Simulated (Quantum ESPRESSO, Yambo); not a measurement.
# BiSCl (2H monolayer (Janus)): G0W0 with and without spin-orbit coupling, part 2 of 2

Aim: spinor G0W0 for BiSCl (2H monolayer (Janus)) beside the scalar-relativistic result.

Quantum ESPRESSO 7.5 and Yambo 5.3.0; PBE and many-body steps on it, plane waves. Known limits of the many-body steps: not at the basis limit; no spin-orbit coupling in some runs.

So far. Step 4 (Scalar-relativistic): The gap on the mesh goes from 2.30 eV to 3.59 eV, a correction of +1.29 eV. Step 5 (Empty states on the mesh, 9×9×1 mesh, 166 bands): On this mesh the gap is 1.757 eV.

**6. Conversion and set-up**

This step: Yambo 5.3.0; conversion and set-up on PBE with spin-orbit coupling, plane waves, norm-conserving pseudopotentials.

Started as:

```bash
$ (cd o/x.save; p2y > p2y.log; mv SAVE ../..); yambo > setup.log
```

The program printed:

```text
 Yambo, version 5.3.0

 [02] CORE Variables Setup
 =========================

  [02.01] Unit cells
  ==================

  Cell kind             :  HCP
  Atoms in the cell     :  Bi  S  Cl
  number of Bi atoms    :  1
  number of S  atoms    :  1
  number of Cl atoms    :  1

  List of atomic masses
  Mass of Bi    :  208.9800
  Mass of S     :  32.06000
  Mass of Cl    :  35.45000

  List of atomic coordinates    : [cc]
  Bi1       : -0.37101E-09   4.2840       14.408      order 1
  S1       :   3.71006   2.14200  17.34011  order 2
[...]
K/Q-points units:
 rlu = crystal or reduced units; cc = cartesian coordinates; iku = interal k-units

 Q [ 1]         [rlu]:  0.000000  0.000000  0.000000
 Q [ 2]         [rlu]:  0.22543E-17  0.11111       0.0000
 Q [ 3]         [rlu]:  0.45087E-17  0.22222       0.0000
[...]
Q [ 8]         [rlu]:  0.111111  0.333333  0.000000
 Q [ 9]         [rlu]:  0.111111  0.444444  0.000000
 Q [10]         [rlu]:  0.222222  0.222222  0.000000
 Q [11]         [rlu]:  0.222222  0.333333  0.000000
 Q [12]         [rlu]:  0.333333  0.333333  0.000000

  [03.01] X indexes
  =================

   [03.01.01] Sigma indexes
   ========================

 [06] Game Over & Game summary
```

**7. With spin-orbit coupling**

This step: G0W0 on PBE with spin-orbit coupling, plane waves, norm-conserving pseudopotentials.

File gw3.in:

```
HF_and_locXC
gw0
dyson
ppa
em1d
rim_cut
rim_w
RandQpts= 3000000
RandGvec= 100 RL
CUTGeo= "slab z"
RandGvecW= 9 RL
EXXRLvcs= 76 Ry
VXCRLvcs= 304 Ry
Chimod= "HARTREE"
% BndsRnXp
 1 | 166 |
%
NGsBlkXp= 5.5 Ry
% LongDrXp
 1 | 1 | 0 |
%
% GbndRnge
 1 | 166 |
%
DysSolver= "n"
ExtendOut
PPAPntXp= 27.21138 eV
% QPkrange
 6 | 6 | 33 | 40 |
 1 | 1 | 33 | 40 |
%
```

Started as:

```bash
$ OMP_NUM_THREADS=1 mpirun -n 4 yambo -F gw3.in -J gw3 -C gw3 > gw3.log
```

The program printed:

```text
 Yambo, version 5.3.0

 [02] CORE Variables Setup
 =========================

  [... cell, symmetries and grids as in the set-up ...]

  [02.05] Energies & Occupations
  ==============================

  [X] === General ===
  [X] Electronic Temperature                        :  0.000000  0.000000 [eV K]
  [X] Bosonic    Temperature                        :  0.000000  0.000000 [eV K]
  [X] Finite Temperature mode                       : no
  [X] El. density                                   :  0.17974E+24 [cm-3]
  [X] Fermi Level                                   : -1.765335 [eV]

  [X] === Gaps and Widths ===
  [X] Conduction Band Min                           :  1.757064 [eV]
  [X] Valence Band Max                              :  0.000000 [eV]
  [X] Filled Bands                                  :   36
  [X] Empty Bands                                   :   37  166
  [X] Direct Gap                                    :  2.032193 [eV]
  [X] Direct Gap localized at k                     :   6
  [X] Indirect Gap                                  :  1.757064 [eV]
  [X] Indirect Gap between kpts                     :   6   1
  [X] Last valence band width                       :  0.528333 [eV]
  [X] 1st conduction band width                     :  0.511525 [eV]

 [03] Transferred momenta grid and indexing
 ==========================================

 IBZ Q-points                                      :  12
 BZ  Q-points                                      :   81

 K/Q-points units:
 rlu = crystal or reduced units; cc = cartesian coordinates; iku = interal k-units

 Q [ 1]         [rlu]:  0.000000  0.000000  0.000000
 Q [ 2]         [rlu]:  0.22543E-17  0.11111       0.0000
 Q [ 3]         [rlu]:  0.45087E-17  0.22222       0.0000
[...]
< -Wc [Q = 1] > 0.180622E-1 0.191094E-4 * < -Wc [Q = 2] > 0.004735 0.004656
   < -Wc [Q = 3] > 0.001158 0.001147 * < -Wc [Q = 4] > 0.442743E-3 0.439558E-3
   < -Wc [Q = 5] > 0.211508E-3 0.210453E-3 * < -Wc [Q = 6] > 0.001593 0.001577
   < -Wc [Q = 7] > 0.603604E-3 0.599096E-3 * < -Wc [Q = 8] > 0.278531E-3 0.277127E-3
   < -Wc [Q = 9] > 0.147022E-3 0.146481E-3 * < -Wc [Q = 10] > 0.309756E-3 0.308248E-3
   < -Wc [Q = 11] > 0.169695E-3 0.169140E-3 * < -Wc [Q = 12] > 0.104666E-3 0.104413E-3

  Comparison between head Wc = W - v averages: < Wc > [au] RIM-W/RIM

   < -Wc [G = 1,G`=0] > 0.180622E-1 0.191094E-4 * < -Wc [G = 2,G`=0] >-0.751356E-3  0.00000
   < -Wc [G = 3,G`=0] >-0.751345E-3  0.00000 * < -Wc [G = 4,G`=0] >-0.123004E-4  0.00000
   < -Wc [G = 5,G`=0] >-0.123016E-4  0.00000 * < -Wc [G = 6,G`=0] > 0.687930E-4  0.00000
   < -Wc [G = 7,G`=0] > 0.687961E-4  0.00000 * < -Wc [G = 8,G`=0] >-0.579690E-5  0.00000
   < -Wc [G = 9,G`=0] >-0.579715E-5  0.00000

 [10] G0W0 (W PPA)
 =================

 [  GW  ] Bands range     :    1  166
 [GW/PPA] G damping       :  0.100000 [eV]

 QP @ state[ 1 ] K range:  1  1
 QP @ state[ 1 ] b range:   33   40
 QP @ state[ 2 ] K range:   6   6
 QP @ state[ 2 ] b range:   33   40

  Sc/G bands                                       :    1  166
  Sc/G damping                                     :  0.100000 ev
  Sc bands terminator                              : no
  Sx RL components                                 :  15169

  QP @ state[ 1 ] K range                          :  1  1
  QP @ state[ 1 ] b range                          :   33   40
  QP @ state[ 2 ] K range                          :   6   6
  QP @ state[ 2 ] b range                          :   33   40
  GF energies kind                                 : Perdew, Burke & Ernzerhof(X)+Perdew, Burke & Ernzerhof(C)
  GF WF`s kind                                     : Perdew, Burke & Ernzerhof(X)+Perdew, Burke & Ernzerhof(C)
  Xs energies kind                                 : Perdew, Burke & Ernzerhof(X)+Perdew, Burke & Ernzerhof(C)
  Xs WF`s kind                                     : Perdew, Burke & Ernzerhof(X)+Perdew, Burke & Ernzerhof(C)

 [14] Game Over & Game summary
```

This step gave:

```
G0W0 gap on the points computed              : 3.092 eV
starting gap on the mesh                     : 1.757 eV
k of the valence top                         : 0.1111, 0.1111, 0
k of the conduction bottom                   : 0, 0, 0
least direct G0W0 gap on the computed points : 3.383 eV
Z at the valence top                         : 0.7593
Z at the conduction bottom                   : 0.7890
```

Against G0W0 in Yambo (9×9×1 mesh, 83 bands, screening to 74.8 eV, Godby-Needs plasmon pole), the gap moves by −0.501 eV.

**8. The runs together**

| run | mesh | bands | screening cutoff (eV) | DFT gap (eV) | gap on the mesh (eV) | direct (eV) |
| --- | --- | --- | --- | --- | --- | --- |
| scalar-relativistic | 9×9×1 | 83 | 74.8 | 2.302 | 3.593 | 4.106 |
| with spin-orbit coupling | 9×9×1 | 166 | 74.8 | 1.757 | 3.092 | 3.383 |

**9. Results**

- scalar-relativistic: 3.593 eV
- with spin-orbit coupling: 3.092 eV
- known limits: not at the basis limit; no spin-orbit coupling in some runs

In words: With spin-orbit coupling: −0.501 eV against scalar-relativistic, −0.545 eV of it in the start. Bands and cutoff are finite, so the gap is not at the basis limit. The miss can reach some tenths of an eV and take either sign; the mesh is an error of its own. Where an edge is built on 6p states of lead, bismuth or thallium, scalar-relativistic gaps usually stand too wide, by a few tenths to over one eV.

[Paths, hosts, dates, memory and timing lines, banners, echoed tables and standing remarks are left out of the program output.]

[Logs are printed without paths, hosts, clocks, repeated set-up lines and the standing remarks that a program may print on its own settings, such as how far it seeks lower states.]

[Runs of the session that timed out or met a known fault of the program may be left out.]

[Hosts, paths, dates, database ids (printed as entryN), source tags and the programs' standing remarks are cut or masked in the printed files.]
